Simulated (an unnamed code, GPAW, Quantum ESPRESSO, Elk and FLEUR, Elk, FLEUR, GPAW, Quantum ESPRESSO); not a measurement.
**MnSi: one magnetic problem, 5 codes**

Aim: run the same typed orders of MnSi in the unnamed code, GPAW, Quantum ESPRESSO, Elk and FLEUR, with one cell, functional, mesh and smearing, and see how far moments and energies hang on the program.

Calculated with the unnamed code, GPAW, Quantum ESPRESSO, Elk and FLEUR; PBE, collinear spins, no spin–orbit coupling, Fermi–Dirac smearing of 0.15 eV.

The database entry behind the starting cell differs from later determinations by our own check (0.1 to 0.3 % short, probably kX units), so it need not match the best structure at ambient conditions.

## 1. The structure

The structure is cubic, space group P2_13 (No. 198). Conventional cell: a = 4.548 Å, b = 4.548 Å, c = 4.548 Å, α = 90.00°, β = 90.00°, γ = 90.00°. Nearest to Mn lie 7 Si at 2.30 to 2.53 Å. Nearest to Si lie 7 Mn at 2.30 to 2.53 Å. Farther neighbours are not listed.

## 2. The unnamed code (plane waves, PAW)

Plane waves with its own PAW files (the default set), which freeze the core. Its search for a lower state at the end was switched off for all its runs here.

The input, input.yaml:

```yaml
crystal:
  lattice:
    - [4.548, 0.0, 0.0]
    - [0.0, 4.548, 0.0]
    - [0.0, 0.0, 4.548]
  atoms:
    - { symbol: Mn, position: [0.138, 0.138, 0.138], spin: 3.5 }
    - { symbol: Mn, position: [0.362, 0.862, 0.638], spin: 3.5 }
    - { symbol: Mn, position: [0.638, 0.362, 0.862], spin: 3.5 }
    - { symbol: Mn, position: [0.862, 0.638, 0.362], spin: 3.5 }
    - { symbol: Si, position: [0.846, 0.846, 0.846] }
    - { symbol: Si, position: [0.654, 0.154, 0.346] }
    - { symbol: Si, position: [0.346, 0.654, 0.154] }
    - { symbol: Si, position: [0.154, 0.346, 0.654] }
magnetization:
  spin_polarized: true
kpoints:
  mp_grid: { grid: [8, 8, 8] }
hamiltonian:
  xc: pbe
scf:
  occupations: { method: fermi_dirac, width: 0.15 }
  lower_state_search: "off"
checkpoint:
  write: ground.run
  compress: false
  write_wavefunctions: false
  write_every: 100000
```

On the command line:

```bash
> dft run input.yaml --threads 4 --pin off --max-ram 8192MiB --backend cpu --events-out ev --progress --plain --runs-dir out
```

Numbers of over 12 decimals in the logs are rounded to 6 here.

What it wrote:

```text
band count auto-derived: 55 (N_el = 76.0; filled up to band 38; 54 by the electrons, moments and atoms)
Engine: dft, aarch64-unknown-linux-gnu
Pseudopotentials: kind: paw
Pseudopotential: Mn, paw, valence charge 15, recommended cutoff 420 eV (normal), Mn.paw
Pseudopotential: Si, paw, valence charge 4, recommended cutoff 420 eV (normal), Si.paw
Functional definition: PBE
  parameter kappa = 0.804
  parameter beta = 0.066725
  exchange = pbe_x(kappa = kappa, mu = beta*pi^2/3)
  correlation = pbe_c(beta = beta)
Crystal: 8 atoms, lattice volume = 94.072 Å³
Basis set: ecut = 420 eV, 1839 PW (Γ)
Bands: 55, of which v1, the nominal top of the filled ones, is band 38 counted from 1 (37 counted from 0)
Symmetry: 12 space group operations
Space group: P213 (ITA 198), of the structure as read, at distance tolerance 4.5e-5 Å
Magnetic group: BNS 198.9 (UNI 1511), of the structure as read, at distance tolerance 4.5e-5 Å
k-points: 45 of 512 (time reversal used)
Non-local potential: Mn, projectors of the file, l = 0: 3, l = 1: 2, l = 2: 3, l = 3: 1
Non-local potential: Si, projectors of the file, l = 0: 2, l = 1: 2, l = 2: 2
PAW form: soft (Blöchl's): semilocal exchange-correlation on the pseudo side does not see the compensation charge
PAW one-centre angular grid: Mn, 590 points (default); XC on 64 Gauss nodes
PAW one-centre angular grid: Si, 110 points (default); XC on 64 Gauss nodes
Initial density: superposition of atomic densities (chi_scale 0.1, normalization cell)
Starting moments: Σ|m| = 14 μB on 4 of 8 sites
Initial wavefunctions: pseudopotential atomic-orbital guess
[...]
SCF iter  11: F=—  HF=-18142.461371 eV  |F-HF|=—  |Δ(HF+E_count)|=   6.24e-6  Δρ=3.49e-5 (↑3.49e-5 ↓1.38e-5)  dr2=1.57e-7  dr2_m=4.42e-7  M=3.760 μB ∫|m|=4.394 μB  β_m=0.86  ethr=1.32e-10  ⟨swp⟩=4.0  Hψ=13141  notcnv=0
SCF iter  12: F=-18142.461372 eV  HF=-18142.461372 eV  |F-HF|=2.86e-9  |Δ(HF+E_count)|=   4.40e-7  Δρ=4.82e-6 (↑2.95e-6 ↓4.82e-6)  dr2=1.32e-8  dr2_m=8.76e-9  M=3.761 μB ∫|m|=4.396 μB  ethr=1.32e-10  ⟨swp⟩=3.0  Hψ=11869  notcnv=0
SCF 1 converged in 12 iterations: F = -18142.461372 eV  dr2 = 1.32e-8
[...]
SCF converged after 12 iterations
Magnetization: 3.7607 μB (39.8804 up, 36.1196 down)
Absolute magnetization: 4.3963 μB (∫|ρ↑−ρ↓|, with the PAW one-centre terms)
Spin contamination: 0.0717 ħ² per cell (⟨S²⟩ above its minimum at these occupations)
Per-site moments (μB) at R_I (Å): [(0.959007, 0.948829), (0.959007, 0.948829), (0.959007, 0.948829), (0.959007, 0.948829), (-0.041188, 0.948829), (-0.041188, 0.948829), (-0.041188, 0.948829), (-0.041188, 0.948829)]
Free energy (F): -18142.461372 eV
Harris-Foulkes:  -18142.461372 eV  (|F-HF|=2.86e-9)
Internal energy: -18141.997634 eV  (E = F + TS)
E sigma→0 (E₀):  -18142.229503 eV
Entropy (-TS):   -0.463738 eV (-57.967 meV/atom)
Fermi energy:    15.732265 eV
--- Per-component energies (eV) ---
  E_band       = -742.634892
  E_kinetic    = 1415.571051
  E_local      = -8607.365468  (includes V_loc(G=0)·N_el)
  E_nonlocal   = 1052.269572
  E_hartree    = 3691.851426
  E_xc         = -690.398895
  E_vxc        = -789.420843  (∫ρ·V_xc dr)
  E_paw        = -7245.532763  (= ΣΔE_a)
  E_vpaw       = -1197.381483  (= ΣTr[D̂ρ^β])
  E_aug_tail   = -0.000013  (compensation charges beyond the density's cutoff)
  E_ewald      = -7758.392544
  E_smearing   = -0.463738  (= −TS)
  E_closure    = -0.000000  (closes the sum)
  Σ components = -18142.461372   (vs F -18142.461372, Δ=0.00e0)
```

It took 13 s on 4 threads of Arm Neoverse V2, shared host; peak memory 0.56 GiB; 49 s of CPU time.

In the SCF lines HF is the Harris–Foulkes energy and dr2 the Hartree energy of the density residual, in eV; the loop may stop once dr2 is under the threshold and the program's other checks hold. Hψ counts applications of the Hamiltonian.

Site moment by atom:

| atom | site moment (μB) |
| --- | --- |
| Mn1 | 0.959 |
| Mn2 | 0.959 |
| Mn3 | 0.959 |
| Mn4 | 0.959 |
| Si5 | -0.041 |
| Si6 | -0.041 |
| Si7 | -0.041 |
| Si8 | -0.041 |

The run ends ferromagnetic, with a net moment of 3.76 μB a cell.

## 3. Parallel start in GPAW

Plane waves with the program's own PAW setups, which fix its choice of frozen core and projectors.

The input, order1.py:

```python
import json
import numpy as np
from ase import Atoms
from ase.parallel import paropen, parprint
from gpaw import GPAW

atoms = Atoms(['Mn', 'Mn', 'Mn', 'Mn', 'Si', 'Si', 'Si', 'Si'],
    cell=[[4.548, 0.0, 0.0],
         [0.0, 4.548, 0.0],
         [0.0, 0.0, 4.548]],
    scaled_positions=[[0.138, 0.138, 0.138],
         [0.362, 0.862, 0.638],
         [0.638, 0.362, 0.862],
         [0.862, 0.638, 0.362],
         [0.846, 0.846, 0.846],
         [0.654, 0.154, 0.346],
         [0.346, 0.654, 0.154],
         [0.154, 0.346, 0.654]],
    pbc=True,
    magmoms=[3.5, 3.5, 3.5, 3.5, 0.0, 0.0, 0.0, 0.0])
atoms.calc = GPAW(mode={'name': 'pw', 'ecut': 550},
    xc='PBE',
    kpts={'size': (8, 8, 8), 'gamma': True},
    occupations={'name': 'fermi-dirac', 'width': 0.15},
    convergence={'density': 1e-05, 'energy': 1e-05},
    maxiter=200,
    txt='order1.txt')
e = atoms.get_potential_energy(force_consistent=True)
res = {'free_energy': e, 'energy_sigma0': atoms.get_potential_energy(), 'fermi_energy': atoms.calc.get_fermi_level()}
res['moments'] = atoms.get_magnetic_moments().tolist()
res['total'] = atoms.get_magnetic_moment()
parprint('site moments (muB):', np.round(res['moments'], 3))
parprint(f"total moment: {res['total']:.3f} muB")
parprint(f'free energy: {e:.6f} eV')
atoms.calc.write('order1.gpw')
n = atoms.calc.get_pseudo_density()
up, down = (atoms.calc.get_pseudo_density(spin=i) for i in (0, 1))
np.savez('grids.npz', density=n, spin=up - down)
with paropen('results.json', 'w') as f:
    json.dump(res, f)
```

On the command line:

```bash
> OMP_NUM_THREADS=1 mpirun -n 2 gpaw python order1.py > order1.log
```

What it wrote:

```text
site moments (muB): [ 0.969  0.969  0.969  0.969 -0.043 -0.043 -0.043 -0.043]
total moment: 3.691 muB
free energy: -64.229662 eV

--- order1.txt ---
Input parameters:
  mode=PW(ecut=550),
  convergence={'density': 1e-05, 'energy': 1e-05},
  kpts=MonkhorstPack(size=(8, 8, 8), gamma=True),
  maxiter=200,
  occupations=Occupations(name='fermi-dirac', width=0.15),
  xc=XC(name='PBE')

Diagonalizing LCAO Hamiltonian
Converting LCAO to pw mode
    .----------.
   /|        Si|
  / |          |
 *  |   MMn    |
 |  Si         |
 |  |       Mn |
 |  .--SiSi----.
 | /          /
 |/Mn        /
 *----------*

Atoms  # Å, Bohr magnetons
|   | symbol |        x |        y |        z |    initial magnetic moments |
|---|--------|----------|----------|----------|-----------------------------|
| 0 |     Mn | 0.627624 | 0.627624 | 0.627624 | ( 0.0000,  0.0000,  3.5000) |
| 1 |     Mn | 1.646376 | 3.920376 | 2.901624 | ( 0.0000,  0.0000,  3.5000) |
| 2 |     Mn | 2.901624 | 1.646376 | 3.920376 | ( 0.0000,  0.0000,  3.5000) |
| 3 |     Mn | 3.920376 | 2.901624 | 1.646376 | ( 0.0000,  0.0000,  3.5000) |
| 4 |     Si | 3.847608 | 3.847608 | 3.847608 | ( 0.0000,  0.0000,  0.0000) |
| 5 |     Si | 2.974392 | 0.700392 | 1.573608 | ( 0.0000,  0.0000,  0.0000) |
| 6 |     Si | 1.573608 | 2.974392 | 0.700392 | ( 0.0000,  0.0000,  0.0000) |
| 7 |     Si | 0.700392 | 1.573608 | 2.974392 | ( 0.0000,  0.0000,  0.0000) |

Number of symmetries: 3

BZ-sampling:
  Number of BZ points: 512
  Number of IBZ points: 90

  Monkhorst-Pack size: [8, 8, 8]
  Monkhorst-Pack shift: [0.0625, 0.0625, 0.0625]

Plane wave coefficients: 2800
Cutoff: 550.0 eV
[...]
Energy contributions:
  Kinetic:          16.660799
  Coulomb:          -9.599391
  Zero:              0.817652
  External:          0.000000
  Xc:              -71.645696
  Entropy:          -0.463025
  Spinorbit:         0.000000
  ----------------------------
  Free energy:     -64.229662
  Extrapolated:    -63.998149

dipole moment: (-0.000014, -0.000014, -0.000014)  # |e|*Ang

Total magnetic moment: (0.000000, 0.000000, 3.691116)

Local magnetic moments
|        x |        y |         z |
|----------|----------|-----------|
| 0.000000 | 0.000000 |  0.968885 |  # Mn   0
| 0.000000 | 0.000000 |  0.968900 |  # Mn   1
| 0.000000 | 0.000000 |  0.968900 |  # Mn   2
| 0.000000 | 0.000000 |  0.968900 |  # Mn   3
| 0.000000 | 0.000000 | -0.043342 |  # Si   4
| 0.000000 | 0.000000 | -0.043340 |  # Si   5
| 0.000000 | 0.000000 | -0.043340 |  # Si   6
| 0.000000 | 0.000000 | -0.043340 |  # Si   7

Fermi level: 10.587
Eigenvalues  # (at kpt = [0.000, 0.000, 0.000])
| band index |      eig [eV] | occ [0-1] |      eig [eV] | occ [0-1] |
|------------|---------------|-----------|---------------|-----------|
|          0 |       -68.887 |     1.000 |       -67.812 |     1.000 |
|        ... |               |           |               |           |
|         30 |         8.178 |     1.000 |         8.719 |     1.000 |
|         31 |         8.178 |     1.000 |         8.719 |     1.000 |
|         32 |         8.681 |     1.000 |         9.152 |     1.000 |
|         33 |         8.681 |     1.000 |         9.152 |     1.000 |
[...]
|         42 |        11.341 |     0.006 |        12.107 |     0.000 |
|         43 |        13.492 |     0.000 |        13.964 |     0.000 |
|         44 |        13.492 |     0.000 |        13.964 |     0.000 |
|        ... |               |           |               |           |
|         57 |        18.909 |     0.000 |        19.361 |     0.000 |

No gap
No difference between direct/indirect transitions

[key lines of the parts left out:]
Converged in 20 steps
```

Spin moment in the augmentation sphere by atom:

| atom | spin moment in the augmentation sphere (μB) |
| --- | --- |
| Mn1 | 0.969 |
| Mn2 | 0.969 |
| Mn3 | 0.969 |
| Mn4 | 0.969 |
| Si5 | -0.043 |
| Si6 | -0.043 |
| Si7 | -0.043 |
| Si8 | -0.043 |

The run ends ferromagnetic, with a net moment of 3.69 μB a cell, -0.070 μB from the unnamed code.

## 4. Quantum ESPRESSO (plane waves, pseudopotentials)

Plane waves with published pseudopotentials, named in the input.

The input, pw.in:

```
&CONTROL
  calculation = 'scf'
  prefix = 'pwscf'
  outdir = './tmp'
  pseudo_dir = './pseudo'
  disk_io = 'nowf'
/
&SYSTEM
  ibrav = 0
  celldm(1) = 8
  nat = 8
  ntyp = 2
  ecutwfc = 40
  ecutrho = 280
  nbnd = 57
  occupations = 'smearing'
  smearing = 'fd'
  degauss = 0.0110248
  nspin = 2
  starting_magnetization(1) = 0.2333
  starting_magnetization(2) = 0
/
&ELECTRONS
  conv_thr = 1.6d-08
  electron_maxstep = 150
  mixing_beta = 0.3
/
ATOMIC_SPECIES
Mn     54.9380 mn_pbe_v1.5.uspp.F.UPF
Si     28.0850 si_pbe_v1.uspp.F.UPF
CELL_PARAMETERS alat
   1.0743093018498    0.0000000000000    0.0000000000000
   0.0000000000000    1.0743093018498    0.0000000000000
   0.0000000000000    0.0000000000000    1.0743093018498
ATOMIC_POSITIONS crystal
Mn      0.1380000000    0.1380000000    0.1380000000
Mn      0.3620000000    0.8620000000    0.6380000000
Mn      0.6380000000    0.3620000000    0.8620000000
Mn      0.8620000000    0.6380000000    0.3620000000
Si      0.8460000000    0.8460000000    0.8460000000
Si      0.6540000000    0.1540000000    0.3460000000
Si      0.3460000000    0.6540000000    0.1540000000
Si      0.1540000000    0.3460000000    0.6540000000
K_POINTS automatic
8 8 8 0 0 0
```

On the command line:

```bash
> OMP_NUM_THREADS=1 mpirun -n 8 pw.x -nk 8 -in pw.in > pw.out
```

What it wrote:

```text
Program PWSCF v.7.5 starts
     [... lines left out ...]
     number of atoms/cell      =            8
     [... lines left out ...]
     number of electrons       =        76.00
     number of Kohn-Sham states=           57
     kinetic-energy cutoff     =      40.0000  Ry
     charge density cutoff     =     280.0000  Ry
     scf convergence threshold =      1.6E-08
     [... lines left out ...]
     12 Sym. Ops. (no inversion) found ( 9 have fractional translation)
     [... lines left out ...]
     number of k points=    45  Fermi-Dirac smearing, width (Ry)=  0.0110
     [... lines left out ...]
     iteration # 18     ecut=    40.00 Ry     beta= 0.30
     [... lines left out ...]
     Magnetic moment per site  (integrated on atomic sphere of radius R)
     atom   1 (R=0.224)  charge= 12.9856  magn=  0.9904
     atom   2 (R=0.224)  charge= 12.9856  magn=  0.9904
     atom   3 (R=0.224)  charge= 12.9856  magn=  0.9904
     atom   4 (R=0.224)  charge= 12.9856  magn=  0.9904
     atom   5 (R=0.224)  charge=  1.7466  magn= -0.0449
     atom   6 (R=0.224)  charge=  1.7466  magn= -0.0449
     atom   7 (R=0.224)  charge=  1.7466  magn= -0.0449
     atom   8 (R=0.224)  charge=  1.7466  magn= -0.0449
     [... lines left out ...]
     the Fermi energy is    15.6402 ev
!    total energy              =    -883.50274942 Ry
     estimated scf accuracy    <          2.4E-09 Ry
     smearing contrib. (-TS)   =      -0.03458085 Ry
     [... lines left out ...]
     total magnetization       =     3.86 Bohr mag/cell
     absolute magnetization    =     4.55 Bohr mag/cell
     convergence has been achieved in  18 iterations
   JOB DONE.
```

Spin moment in the atom's sphere by atom:

| atom | spin moment in the atom's sphere (μB) |
| --- | --- |
| Mn1 | 0.990 |
| Mn2 | 0.990 |
| Mn3 | 0.990 |
| Mn4 | 0.990 |
| Si5 | -0.045 |
| Si6 | -0.045 |
| Si7 | -0.045 |
| Si8 | -0.045 |

The run ends ferromagnetic, with a net moment of 3.86 μB a cell, +0.097 μB from the unnamed code.

## 5. Parallel start in Elk

An all-electron run has no pseudopotential and relaxes the core; its errors come from the basis and the angular cutoffs instead.

The input, elk.in:

```
tasks
  0
  33
  73

xctype
  20

rgkmax
  7.0

nempty
  8

swidth
  0.005512

reducebf
  0.5

epsengy
  1e-05

maxscl
  100

lmaxi
  3

spinpol
  .true.

sppath
  './'

avec
  8.59447441480 0.00000000000 0.00000000000
  0.00000000000 8.59447441480 0.00000000000
  0.00000000000 0.00000000000 8.59447441480

atoms
  2
  'Mn.in'
  4
  0.1380000000 0.1380000000 0.1380000000   0.000000 0.000000 -0.175000
  0.3620000000 0.8620000000 0.6380000000   0.000000 0.000000 -0.175000
  0.6380000000 0.3620000000 0.8620000000   0.000000 0.000000 -0.175000
  0.8620000000 0.6380000000 0.3620000000   0.000000 0.000000 -0.175000
  'Si.in'
  4
  0.8460000000 0.8460000000 0.8460000000   0.000000 0.000000 0.000000
  0.6540000000 0.1540000000 0.3460000000   0.000000 0.000000 0.000000
  0.3460000000 0.6540000000 0.1540000000   0.000000 0.000000 0.000000
  0.1540000000 0.3460000000 0.6540000000   0.000000 0.000000 0.000000

ngridk
  8 8 8

plot3d
  0 0 0
  1 0 0
  0 1 0
  0 0 1
  23 23 23
```

On the command line:

```bash
> OMP_NUM_THREADS=4 elk
```

What it wrote:

```text
Warning(init1): few empty states an atom for a second variation :    8.000000000
 they are its basis, with spin, DFT+U, afieldc (12 by default), in Hartree-Fock and RDMFT; 30 and more for pressures
Warning(gndstate): core states of species 2 leak from the muffin-tin :   0.2818454806E-02

--- INFO.OUT ---
┌─────────────────────────┐
│ Elk code version 11.2.3 │
└─────────────────────────┘

All units are atomic (Hartree, Bohr, etc.)

┌─────────────────────────────────────────────────┐
│ Ground-state run starting from atomic densities │
└─────────────────────────────────────────────────┘

Lattice vectors :
   8.594474415       0.000000000       0.000000000
   0.000000000       8.594474415       0.000000000
   0.000000000       0.000000000       8.594474415

Species : 1 (Mn)
 muffin-tin radius :    2.241772891
 atomic positions (lattice), magnetic fields (Cartesian) :
  1 :   0.00000000  0.00000000  0.00000000    0.00000000  0.00000000 -0.17500000
  2 :   0.22400000  0.72400000  0.50000000    0.00000000  0.00000000 -0.17500000
  3 :   0.50000000  0.22400000  0.72400000    0.00000000  0.00000000 -0.17500000
  4 :   0.72400000  0.50000000  0.22400000    0.00000000  0.00000000 -0.17500000

Species : 2 (Si)
 muffin-tin radius :    2.054958483
 atomic positions (lattice), magnetic fields (Cartesian) :
  1 :   0.70800000  0.70800000  0.70800000    0.00000000  0.00000000  0.00000000
  2 :   0.51600000  0.01600000  0.20800000    0.00000000  0.00000000  0.00000000
  3 :   0.20800000  0.51600000  0.01600000    0.00000000  0.00000000  0.00000000
  4 :   0.01600000  0.20800000  0.51600000    0.00000000  0.00000000  0.00000000

Total number of atoms per unit cell :    8
Total muffin-tin volume :    334.1636290
[...]
electron entropic           :    -0.17174066632605E-01
 total energy                :     -5794.8940310544
 (external B-field energy excluded from total)

Density of states at Fermi energy :    165.8814117
 (states/Hartree/unit cell)

Estimated indirect band gap :   0.3191098962E-03
 from k-point 3 to k-point 16
Estimated direct band gap   :   0.3761209914E-02
 at k-point 3

Charges :
 core                        :    80.00000000
 valence                     :    76.00000000
 interstitial                :    13.04582997
 muffin-tins (core leakage)
  species : 1 (Mn)
   atom 1                    :    23.78367102     ( -0.2207494401E-06)
   atom 2                    :    23.78367102     ( -0.2207494401E-06)
   atom 3                    :    23.78367102     ( -0.2207494401E-06)
   atom 4                    :    23.78367102     ( -0.2207494401E-06)
  species : 2 (Si)
   atom 1                    :    11.95487149     (  0.2818454806E-02)
   atom 2                    :    11.95487149     (  0.2818454806E-02)
   atom 3                    :    11.95487149     (  0.2818454806E-02)
   atom 4                    :    11.95487149     (  0.2818454806E-02)
 total in muffin-tins        :    142.9541700
 total calculated charge     :    155.9884154
 total charge                :    156.0000000
 error                       :   0.1158459876E-01

Moments :
 interstitial                :  -0.2302651827E-01
 muffin-tins
  species : 1 (Mn)
   atom 1                    :   0.9741901348
   atom 2                    :   0.9741901348
   atom 3                    :   0.9741901348
   atom 4                    :   0.9741901348
  species : 2 (Si)
   atom 1                    :  -0.4442715327E-01
   atom 2                    :  -0.4442715327E-01
   atom 3                    :  -0.4442715327E-01
   atom 4                    :  -0.4442715327E-01
 total in muffin-tins        :    3.719051926
 total moment                :    3.696025408

┌──────────────────────────────┐
│ Self-consistent loop stopped │
└──────────────────────────────┘

Warning : core states of species 2 leak from the muffin-tin :   0.2818454806E-02

Wrote STATE.OUT
```

Spin moment in the muffin-tin sphere by atom:

| atom | spin moment in the muffin-tin sphere (μB) |
| --- | --- |
| Mn1 | 0.974 |
| Mn2 | 0.974 |
| Mn3 | 0.974 |
| Mn4 | 0.974 |
| Si5 | -0.044 |
| Si6 | -0.044 |
| Si7 | -0.044 |
| Si8 | -0.044 |

The run ends ferromagnetic, with a net moment of 3.70 μB a cell, -0.065 μB from the unnamed code.

(Continued in part 2 of 2.)

[Logs and program files are shortened in this print: banners, set-up blocks, solver, clock and traceback lines can be left out without a mark of their own.]

[Logs are printed without paths, hosts, clocks, repeated set-up lines and the standing remarks that a program may print on its own settings, such as how far it seeks lower states.]

[Hosts, paths, dates, database ids (printed as entryN), source tags and the programs' standing remarks are cut or masked in the printed files.]

[Where a cell is said to come from a database of computed structures, the database is the Materials Project.]
